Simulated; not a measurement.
# SrHfO3 (model cell, started as cubic perovskite with Hf in the octahedra): following an unstable mode

Aim: this structure of SrHfO3 (model cell, started as cubic perovskite with Hf in the octahedra) is to be tested for unstable modes, and one is followed downhill.

Calculated with an electronic-structure code; DFT LDA, scalar-relativistic, plane waves, PAW; PAW set soft_1.

The structure was built from a prototype and need not be the compound's stable phase.

**1. The starting structure**

It takes space group Pm-3m (No. 221, cubic). Conventional cell: a = 4.069 Å, b = 4.069 Å, c = 4.069 Å, α = 90.00°, β = 90.00°, γ = 90.00°. Nearest to Sr lie 12 O at 2.88 Å. Hf has 6 O at 2.03 Å nearest. O has 2 Hf at 2.03 Å and 4 Sr at 2.88 Å nearest. Farther neighbours and most contacts between anions are not listed.

**2. Phonons on a q mesh**

The cell comes from relaxations at this level that are not shown. Stability and thermal properties need the whole zone. Linear response on a 4×4×4 q mesh gives force constants as far as a supercell of that size would, and the tensors from the zone-centre run are typed in so that the long-range dipole term is interpolated apart.

input.yaml reads:

```yaml
crystal:
  lattice:
    - [4.0685590772, 0.0, 0.0]
    - [0.0, 4.0685590772, 0.0]
    - [0.0, 0.0, 4.0685590772]
  atoms:
    - { symbol: Sr, position: [0.0, 0.0, 0.0] }
    - { symbol: Hf, position: [0.5, 0.5, 0.5] }
    - { symbol: O, position: [0.5, 0.5, 0.0] }
    - { symbol: O, position: [0.5, 0.0, 0.5] }
    - { symbol: O, position: [0.0, 0.5, 0.5] }
kpoints:
  mp_grid: { grid: [8, 8, 8] }
hamiltonian:
  xc: lda
  pseudopotentials: { kind: paw, paw: { folder: soft_1 }, xc_functional: pbe }
scf:
  occupations: { method: fixed }
output:
  eigenvalues: true
phonons:
  method: dfpt
  qmesh: [4, 4, 4]
  temperatures: { t_max: 1000, t_step: 50 }
  qpath:
    path:
      - [[0.0, 0.0, 0.0], [0.0, 0.5, 0.0], [0.5, 0.5, 0.0], [0.0, 0.0, 0.0], [0.5, 0.5, 0.5], [0.0, 0.5, 0.0]]
      - [[0.5, 0.5, 0.5], [0.5, 0.5, 0.0]]
    npoints: 10
  non_analytic_term:
    high_frequency_dielectric_tensor: [[4.4835, 0.0, 0.0], [0.0, 4.4835, 0.0], [0.0, 0.0, 4.4835]]
    born_effective_charges:
      - { species: Sr, tensor: [[2.5858, 0.0, 0.0], [0.0, 2.5858, 0.0], [0.0, 0.0, 2.5858]] }
      - { species: Hf, tensor: [[5.8021, 0.0, 0.0], [0.0, 5.8021, 0.0], [0.0, 0.0, 5.8021]] }
      - { species: O, tensor: [[-1.8735, 0.0, 0.0], [0.0, -1.8735, 0.0], [0.0, 0.0, -4.641]] }
      - { species: O, tensor: [[-1.8735, 0.0, 0.0], [0.0, -4.641, 0.0], [0.0, 0.0, -1.8735]] }
      - { species: O, tensor: [[-4.641, 0.0, 0.0], [0.0, -1.8735, 0.0], [0.0, 0.0, -1.8735]] }
    source: "zone-centre run at this cell"
```

On the command line:

```bash
$ dft run input.yaml --threads 8 --pin off --max-ram 16384MiB --backend cpu --events-out ev --progress --plain --runs-dir out
```

Numbers of over 12 decimals in the logs are rounded to 6 here.

What it wrote:

```text
Engine: dft, aarch64-unknown-linux-gnu
Pseudopotentials: kind: paw
Pseudopotential: Sr, paw, valence charge 10, recommended cutoff 420 eV (normal), soft_1/Sr.paw
Pseudopotential: Hf, paw, valence charge 26, recommended cutoff 420 eV (normal), soft_1/Hf.paw
Pseudopotential: O, paw, valence charge 6, recommended cutoff 420 eV (normal), soft_1/O.paw
Functional definition: SPW92
  exchange = slater_x
  correlation = pw_c
Crystal: 5 atoms, lattice volume = 67.348 Å³
Basis set: ecut = 420 eV, 1357 PW (Γ), exchange–correlation on 60×60×60 points (8 copies of the dense FFT grid, shifted against one another)
Bands: 33, of which v1, the nominal top of the filled ones, is band 27 counted from 1 (26 counted from 0)
Symmetry: 48 space group operations
k-points: 35 of 512
Non-local potential: Sr, projectors of the file, l = 0: 3, l = 1: 2, l = 2: 2
Non-local potential: Hf, projectors of the file, l = 0: 3, l = 1: 2, l = 2: 2, l = 3: 3
Non-local potential: O, projectors of the file, l = 0: 2, l = 1: 2, l = 2: 1
PAW form: soft (Blöchl's): semilocal exchange-correlation on the pseudo side does not see the compensation charge
PAW frozen core: Sr, regenerated for the run's functional, and the local potential with it (the file was generated under x = pbe(κ = 0.804, μ = 0.219515), c = pbe(β = 0.066725))
PAW frozen core: Hf, regenerated for the run's functional, and the local potential with it (the file was generated under x = pbe(κ = 0.804, μ = 0.219515), c = pbe(β = 0.066725))
PAW frozen core: O, regenerated for the run's functional, and the local potential with it (the file was generated under x = pbe(κ = 0.804, μ = 0.219515), c = pbe(β = 0.066725))
PAW one-centre angular grid: Sr, 110 points (default); XC on 64 Gauss nodes
PAW one-centre angular grid: Hf, 590 points (default); XC on 64 Gauss nodes
PAW one-centre angular grid: O, 110 points (default); XC on 64 Gauss nodes
Initial density: superposition of atomic densities (chi_scale 0.1, normalization cell, long waves kept (reshape's long-wave potential 0.00 eV rms))
Initial wavefunctions: pseudopotential atomic-orbital guess
Functional: x = slater, c = lda
SCF iter   1: F=—  HF=-20598.539665 eV  |F-HF|=—  |Δ(HF+E_count)|=         —  Δρ=9.14e-2  dr2=4.71e0  ethr=3.10e-3  ⟨swp⟩=5.1  Hψ=4337  notcnv=0  defer=106
preconditioner: auto → Resta (q_TF=auto, 2.630 Å⁻¹)  ε∞=4.1  [insulator: Δε(μ)=2.225 eV  Ē_g=18.147 eV  n_scr=18 (ndim 8)  ℏωp=32.0 eV  f_vac=0.000  ε∞_Penn≈4.1]
SCF iter   2: F=—  HF=-20597.411078 eV  |F-HF|=—  |Δ(HF+E_count)|=    1.13e0  Δρ=3.43e-2  dr2=6.86e-1  ethr=3.10e-3  ⟨swp⟩=2.7  Hψ=2581  notcnv=0  defer=104
SCF iter   3: F=—  HF=-20597.215359 eV  |F-HF|=—  |Δ(HF+E_count)|=   1.96e-1  Δρ=1.85e-2  dr2=1.97e-1  ethr=1.27e-3  ⟨swp⟩=2.0  Hψ=1819  notcnv=0  defer=120
SCF iter   4: F=—  HF=-20597.169455 eV  |F-HF|=—  |Δ(HF+E_count)|=   4.59e-2  Δρ=5.68e-3  dr2=1.12e-2  ethr=3.66e-4  ⟨swp⟩=3.1  Hψ=2212  notcnv=0  defer=131
SCF iter   5: F=—  HF=-20597.174250 eV  |F-HF|=—  |Δ(HF+E_count)|=   4.80e-3  Δρ=2.10e-3  dr2=2.60e-3  ethr=2.07e-5  ⟨swp⟩=2.1  Hψ=1987  notcnv=0  defer=132
SCF iter   6: F=—  HF=-20597.173281 eV  |F-HF|=—  |Δ(HF+E_count)|=   9.70e-4  Δρ=3.69e-4  dr2=9.40e-5  ethr=4.81e-6  ⟨swp⟩=2.0  Hψ=2122  notcnv=0  defer=133
SCF iter   7: F=—  HF=-20597.173355 eV  |F-HF|=—  |Δ(HF+E_count)|=   7.46e-5  Δρ=1.34e-4  dr2=1.10e-5  ethr=1.74e-7  ⟨swp⟩=2.0  Hψ=2026  notcnv=0  defer=115
SCF iter   8: F=—  HF=-20597.173364 eV  |F-HF|=—  |Δ(HF+E_count)|=   8.34e-6  Δρ=3.65e-5  dr2=9.19e-7  ethr=2.03e-8  ⟨swp⟩=2.0  Hψ=1828  notcnv=0  defer=92
SCF iter   9: F=—  HF=-20597.173356 eV  |F-HF|=—  |Δ(HF+E_count)|=   7.21e-6  Δρ=6.93e-6  dr2=3.70e-8  ethr=1.70e-9  ⟨swp⟩=2.1  Hψ=1680  notcnv=0  defer=72
SCF iter  10: F=—  HF=-20597.173356 eV  |F-HF|=—  |Δ(HF+E_count)|=   3.38e-9  Δρ=6.98e-7  dr2=2.88e-10  ethr=6.85e-11  ⟨swp⟩=2.1  Hψ=2023  notcnv=0  defer=72
SCF iter  11: F=—  HF=-20597.173356 eV  |F-HF|=—  |Δ(HF+E_count)|=  1.46e-11  Δρ=3.42e-7  dr2=6.31e-11  ethr=1.00e-12  ⟨swp⟩=2.0  Hψ=1981  notcnv=0  defer=72
SCF iter  12: F=-20597.173356 eV  HF=-20597.173356 eV  |F-HF|=1.46e-11  |Δ(HF+E_count)|=  1.46e-11  Δρ=1.05e-7  dr2=6.60e-12  ethr=1.00e-12  ⟨swp⟩=13.4  Hψ=8606  notcnv=0
SCF 1 converged in 12 iterations: F = -20597.173356 eV  dr2 = 6.60e-12
  greatest PAW one-centre occupation: 0.998 electrons in one spin orbital (limit 2), on the Hf atom at site 1 (counted from 0), in its partial waves of l = 3
NSCF: frozen V_eff on 35 k-points
NSCF: frozen V_eff on 125 k-points
DFPT response loops at q = (0, 0, 0) (fractional): preconditioner auto → none (the input reference at scf.mixing.eps_inf says where Resta's filter doesn't serve); β = 0.50; Broyden in place of MSR1
NSCF: frozen V_eff on 400 k-points
DFPT response loops at q = (0, 0, 0.25) (fractional): preconditioner auto → Resta (q_TF=auto, 2.630 Å⁻¹)  ε∞=4.0 (no band partly filled); β = 1.00, the filter's whole step (`scf.mixing.beta` (0.50) is not read by the response loops at its default; to damp them type it under 1.00, their step now; it binds the ground state too); Broyden in place of MSR1
NSCF: frozen V_eff on 250 k-points
DFPT response loops at q = (0, 0, -0.5) (fractional): mixed as the last ones told, above
NSCF: frozen V_eff on 640 k-points
DFPT response loops at q = (0, 0.25, 0.25) (fractional): mixed as the last ones told, above
NSCF: frozen V_eff on 400 k-points
DFPT response loops at q = (0, 0.25, -0.5) (fractional): mixed as the last ones told, above
NSCF: frozen V_eff on 250 k-points
DFPT response loops at q = (0, -0.5, -0.5) (fractional): mixed as the last ones told, above
NSCF: frozen V_eff on 1024 k-points
DFPT response loops at q = (0.25, 0.25, 0.25) (fractional): preconditioner auto → none (the input reference at scf.mixing.eps_inf says where Resta's filter doesn't serve); β = 0.50; Broyden in place of MSR1
NSCF: frozen V_eff on 640 k-points
DFPT response loops at q = (0.25, 0.25, -0.5) (fractional): preconditioner auto → Resta (q_TF=auto, 2.630 Å⁻¹)  ε∞=4.0 (no band partly filled); β = 1.00, the filter's whole step (`scf.mixing.beta` (0.50) is not read by the response loops at its default; to damp them type it under 1.00, their step now; it binds the ground state too); Broyden in place of MSR1
NSCF: frozen V_eff on 400 k-points
DFPT response loops at q = (0.25, -0.5, -0.5) (fractional): mixed as the last ones told, above
NSCF: frozen V_eff on 250 k-points
DFPT response loops at q = (-0.5, -0.5, -0.5) (fractional): preconditioner auto → none (the input reference at scf.mixing.eps_inf says where Resta's filter doesn't serve); β = 0.50; Broyden in place of MSR1
SCF converged after 12 iterations
Free energy (F): -20597.173356 eV
Harris-Foulkes:  -20597.173356 eV  (|F-HF|=1.46e-11)
Internal energy: -20597.173356 eV  (E = F + TS)
E sigma→0 (E₀):  -20597.173356 eV
Fermi energy:    10.490427 eV
--- Per-component energies (eV) ---
  E_band       = -139.595604
  E_kinetic    = 1146.817195
  E_local      = -9450.980066  (includes V_loc(G=0)·N_el)
  E_nonlocal   = 480.030710
  E_hartree    = 4312.921865
  E_xc         = -651.496003
  E_vxc        = -685.144433  (∫ρ·V_xc dr)
  E_paw        = -10508.379013  (= ΣΔE_a)
  E_vpaw       = -256.165073  (= ΣTr[D̂ρ^β])
  E_aug_tail   = 0.002416  (compensation charges beyond the density's cutoff)
  E_ewald      = -5929.132448
  E_core_change = 3.041987  (= ΣΔE_core)
  E_smearing   = -0.000000  (= −TS)
  E_closure    = -0.000000  (closes the sum)
  Σ components = -20597.173356   (vs F -20597.173356, Δ=0.00e0)
--- Band table (eV; the first three rows and the last of 35) ---
  k-point 0: bands = [... 23 lower, 9.4740, 10.3638, 10.3638, 10.3638, 14.1916, 14.1916, 14.1916, 15.2151, ... 2 higher]
  k-point 1: bands = [... 23 lower, 9.3530, 9.8270, 10.3093, 10.3093, 14.2625, 14.6000, 14.6000, 15.5561, ... 2 higher]
  k-point 2: bands = [... 23 lower, 8.9237, 9.0872, 10.2285, 10.2285, 14.4528, 15.5691, 15.5691, 16.1568, ... 2 higher]
  k-point 34: bands = [... 23 lower, 6.8691, 10.4904, 10.4904, 10.4904, 16.7801, 16.7801, 16.7801, 18.9291, ... 2 higher]
--- Phonons (Γ-DFPT): 4 representative perturbations + reference (Σ response iterations 12) ---
  ASR residual: 6.197e-5 → 0.000e0 eV/Å²; symmetrization residual: 1.559e-6 eV/Å²
  ASR residual per site (eV/Å²): 1.02e-5 1.97e-5 6.20e-5 6.20e-5 6.20e-5
  Γ frequencies (cm⁻¹): -68.48 -68.48 -68.48 0.00 0.00 0.00 101.32 101.32 101.32 177.81 177.81 177.81 612.51 612.51 612.51
--- Phonons (arbitrary-q DFPT): 10 irreducible q on the 4×4×4 mesh ---
  q = [0.0000, 0.0000, 0.0000] (star 1, of the zone-centre solve; hermiticity 1.57e-7, symmetrization 2.28e-12): -68.48 -68.48 -68.48 0.00 0.00 0.00 101.32 101.32 101.32 177.81 177.81 177.81 612.51 612.51 612.51
  q = [0.0000, 0.0000, 0.2500] (star 6, 9 solved perturbations in 1560 linear systems a pass and spin channel, the states on 200 of 512 k-point pairs; hermiticity 9.07e-8, symmetrization 1.19e-12): -27.21 -27.21 47.68 47.68 117.25 136.48 144.83 144.83 150.02 199.18 199.18 360.96 609.04 609.04 803.26
  q = [0.0000, 0.0000, -0.5000] (star 3, 9 solved perturbations in 975 linear systems a pass and spin channel, the states on 125 of 512 k-point pairs; hermiticity 1.00e-7, symmetrization 1.68e-12): 47.01 47.01 60.35 60.35 147.74 149.85 149.85 161.42 183.11 239.22 239.22 373.01 605.29 605.29 824.87
  q = [0.0000, 0.2500, 0.2500] (star 12, 9 solved perturbations in 2460 linear systems a pass and spin channel, the states on 320 of 512 k-point pairs; hermiticity 1.04e-7, symmetrization 3.55e-14): -77.50 -7.33 37.71 84.33 89.57 130.42 144.00 188.88 203.38 237.53 249.99 371.80 605.64 652.12 824.26
  q = [0.0000, 0.2500, -0.5000] (star 12, 15 solved perturbations on 200 of 512 k-point pairs; hermiticity 1.25e-7, symmetrization 1.38e-14): -101.74 37.57 55.42 57.44 97.24 136.43 174.02 197.09 240.01 258.07 287.04 381.69 601.97 659.50 844.62
  q = [0.0000, -0.5000, -0.5000] (star 3, 9 solved perturbations in 975 linear systems a pass and spin channel, the states on 125 of 512 k-point pairs; hermiticity 1.09e-7, symmetrization 5.01e-14): -174.05 -33.65 -33.65 65.95 104.63 169.22 169.22 240.90 240.90 302.77 302.77 390.53 598.37 679.32 864.98
  q = [0.2500, 0.2500, 0.2500] (star 8, 4 solved perturbations in 1376 linear systems a pass and spin channel, the states on 512 of 512 k-point pairs; hermiticity 9.00e-8, symmetrization 7.20e-13): -93.62 -57.03 -57.03 64.11 64.11 79.14 183.50 193.50 193.50 298.93 298.93 372.64 648.04 648.04 842.89
  q = [0.2500, 0.2500, -0.5000] (star 12, 9 solved perturbations in 2460 linear systems a pass and spin channel, the states on 320 of 512 k-point pairs; hermiticity 1.69e-7, symmetrization 1.17e-12): -123.68 -82.08 -53.32 59.34 60.32 81.45 186.31 188.08 243.35 315.17 328.71 377.75 643.92 661.35 861.24
  q = [0.2500, -0.5000, -0.5000] (star 6, 9 solved perturbations in 1560 linear systems a pass and spin channel, the states on 200 of 512 k-point pairs; hermiticity 1.11e-7, symmetrization 2.92e-13): -180.52 -108.23 -108.23 68.82 68.82 69.40 181.54 241.22 241.22 344.10 344.10 379.67 646.77 674.51 878.36
  q = [-0.5000, -0.5000, -0.5000] (star 1, 4 solved perturbations in 350 linear systems a pass and spin channel, the states on 125 of 512 k-point pairs; hermiticity 1.51e-7, symmetrization 5.26e-12): -186.91 -186.91 -186.91 70.09 70.09 70.09 236.15 236.15 236.15 368.26 368.26 368.26 669.63 669.63 892.55
  sum rule: each row above includes the acoustic sum rule's correction from the zone centre's row sums; it moved no ω² by more than (1.03 cm⁻¹)²
  mesh force constants: q→R imaginary residual 1.23e-18; ASR residual 6.197e-5 → 0.000e0 eV/Å²; symmetrization residual 4.619e-14 eV/Å²
  interpolated dispersion: 63 rows × 15 modes
  density of states and harmonic sums: on the 16×16×16 q-mesh, interpolated from the force constants of a 4×4×4 supercell (with the dipole–dipole term of supplied tensors)
  largest difference from the sums on the solved wave vectors: F 8.15e-2 eV, S 1.10e-4 and C_V 2.80e-5 eV/K
  zero-point energy: 0.243923 eV/cell   skipped modes (ω ≤ 0): 328, of them read as no rigid motion or as one in doubt: 325 (1.923e0 modes/cell left out, lowest -186.91 cm⁻¹)   left out of the sums: 1.28e-1 of the cell's modes: C_V's classical limit lies that fraction below 3 k_B per atom; for a crystal, a wire or a layer, F and S can be off by more, and a phonons.interpolated_qmesh denser along its periods is the remedy for the sampling
```

Run time: 8.7 min. Hardware: 8 threads of Arm Neoverse V2, shared host; peak memory 2.8 GiB; 67 min of CPU time.

This step gave:

- gap on the k-mesh: 3.701 eV
- volume per atom: 13.47 Å³
- sum-rule residual before enforcement: 6.20e-5 eV/Å²
- lowest frequency on the path: -186.9 cm⁻¹
- point group: m-3m
- highest frequency on the path or at a solved wavevector: 892.5 cm⁻¹
- highest optical mode at the zone centre (no LO-TO term): 612.5 cm⁻¹
- lowest optical zone-centre mode: -68.48 cm⁻¹
- lowest mode on the q mesh (acoustic modes at Γ apart): -186.9 cm⁻¹

Frequencies (cm⁻¹) solved at each irreducible wavevector; negative means imaginary. Frequencies by wavevector, by row:

```csv
q in reciprocal lattice units,star,mode 1,mode 2,mode 3,mode 4,mode 13,mode 14,mode 15
0 0 0,1,-68.5,-68.5,-68.5,0,612.5,612.5,612.5
0 0 0.25,6,-27.2,-27.2,47.7,47.7,609,609,803.3
0 0 -0.5,3,47,47,60.4,60.4,605.3,605.3,824.9
0 0.25 0.25,12,-77.5,-7.3,37.7,84.3,605.6,652.1,824.3
0 0.25 -0.5,12,-101.7,37.6,55.4,57.4,602,659.5,844.6
0 -0.5 -0.5,3,-174.1,-33.6,-33.6,66,598.4,679.3,865
0.25 0.25 0.25,8,-93.6,-57,-57,64.1,648,648,842.9
0.25 0.25 -0.5,12,-123.7,-82.1,-53.3,59.3,643.9,661.4,861.2
0.25 -0.5 -0.5,6,-180.5,-108.2,-108.2,68.8,646.8,674.5,878.4
-0.5 -0.5 -0.5,1,-186.9,-186.9,-186.9,70.1,669.6,669.6,892.5
```

Interpolated from a 4×4×4 q mesh, with the LO-TO term (at Γ the limit along the path; where Γ stands inside the path, tables give the limit on arrival). Phonon branches along the path, in cm⁻¹:

```csv
point,branch 1,branch 2,branch 3,branch 4,branch 12,branch 13,branch 14,branch 15
Γ,-68,-68,0,0,348,612,612,776
halfway,-27,-27,48,48,361,609,609,803
X,47,47,60,60,373,605,605,825
halfway,-102,38,55,57,382,602,660,845
M,-174,-34,-34,66,390,598,679,865
halfway,-78,-7,38,84,372,606,652,824
Γ,-68,-68,0,0,348,612,612,776
halfway,-94,-57,-57,64,373,648,648,843
R,-187,-187,-187,70,368,670,670,892
halfway,-124,-82,-53,59,378,644,661,861
X,47,47,60,60,373,605,605,825
jump to R,-187,-187,-187,70,368,670,670,892
halfway,-180,-108,-108,69,380,647,674,878
M,-174,-34,-34,66,390,598,679,865
```

Symmetry leaves 10 wavevectors to solve. The lowest mode among them, the acoustic zeros apart, lies at q = (-0.5, -0.5, -0.5) and is imaginary, 186.9i cm⁻¹, so the energy falls along it.

**3. The mode frozen in, largest atomic shift 0 Å**

The mode followed lies at q = (-0.5, -0.5, -0.5) with frequency 186.9i cm⁻¹ and is 3-fold degenerate, the softest among the wavevectors solved. At small amplitude the distorted cell has space group no. 167 by a symmetry search on the positions. The undistorted cell that holds it gives the zero of energy on the same k mesh.

System of this step: SrHfO3 (model cell, started as cubic perovskite with Hf in the octahedra). Symmetry: Pm-3m, No. 221, cubic system. Conventional cell: a = 4.069 Å, b = 4.069 Å, c = 4.069 Å, α = 90.00°, β = 90.00°, γ = 90.00°. Sr has 12 O at 2.88 Å nearest. Nearest to Hf lie 6 O at 2.03 Å. Nearest to O lie 2 Hf at 2.03 Å and 4 Sr at 2.88 Å. Farther neighbours and most contacts between anions are not listed.

input.yaml reads:

```yaml
crystal:
  lattice:
    - [4.0685590772, 4.0685590772, 0.0]
    - [4.0685590772, 0.0, 4.0685590772]
    - [4.0685590772, 0.0, -4.0685590772]
  atoms:
    - { symbol: Sr, position: [0.0, 0.0, 0.0] }
    - { symbol: Sr, position: [0.0, 0.5, 0.5] }
    - { symbol: Hf, position: [0.5, 0.25, 0.75] }
    - { symbol: Hf, position: [0.5, 0.75, 0.25] }
    - { symbol: O, position: [0.5, 0.0, 0.0] }
    - { symbol: O, position: [0.5, 0.5, 0.5] }
    - { symbol: O, position: [0.0, 0.5, 0.0] }
    - { symbol: O, position: [0.0, 0.0, 0.5] }
    - { symbol: O, position: [0.5, 0.0, 0.5] }
    - { symbol: O, position: [0.5, 0.5, 0.0] }
kpoints:
  mp_grid: { grid: [6, 6, 6] }
hamiltonian:
  xc: lda
  pseudopotentials: { kind: paw, paw: { folder: soft_1 }, xc_functional: pbe }
scf:
  occupations: { method: gaussian, width: 0.02 }
output:
  forces: true
  stress: true
  eigenvalues: true
```

What it wrote:

```text
[...]
Crystal: 10 atoms, lattice volume = 134.695 Å³
Basis set: ecut = 420 eV, 2685 PW (Γ)
Bands: 65, of which v1, the nominal top of the filled ones, is band 54 counted from 1 (53 counted from 0)
Symmetry: 96 space group operations
[...]
k-points: 16 of 216
[...]
k-point 0: bands = [... 50 lower, 10.3638, 10.4904, 10.4904, 10.4904, 14.1915, 14.1915, 14.1915, 15.2151, ... 5 higher]
  k-point 1: bands = [... 50 lower, 10.1244, 10.3167, 10.3167, 10.4141, 14.5527, 14.5698, 14.5698, 15.6714, ... 5 higher]
  k-point 2: bands = [... 50 lower, 9.7161, 9.9510, 9.9510, 10.2132, 15.3065, 15.3065, 15.4961, 16.5582, ... 5 higher]
  k-point 15: bands = [... 50 lower, 9.5338, 9.7885, 9.9933, 10.2125, 15.4113, 16.5868, 16.9101, 17.1362, ... 5 higher]
[key lines of the parts left out:]
SCF converged after 9 iterations
Free energy (F): -41194.346329 eV
Fermi energy:    12.340956 eV
P = ⅓ Tr σ = -0.0018 GPa (-0.018 kbar)
```

The job ended after 1.6 s (8 threads; peak memory 0.7 GiB; 11 s of CPU time).

This step gave:

- pressure: -0.001764 GPa
- energy from the undistorted cell: 0 meV/atom

At this level the gap is 3.70 eV on the k-mesh of the self-consistent run, which can miss the band edges.

(Part 1 of 3 ends here.)

[Logs are printed without paths, hosts, clocks, repeated set-up lines and the standing remarks that a program may print on its own settings, such as how far it seeks lower states.]

[Hosts, paths, dates, database ids (printed as entryN), source tags and the programs' standing remarks are cut or masked in the printed files.]
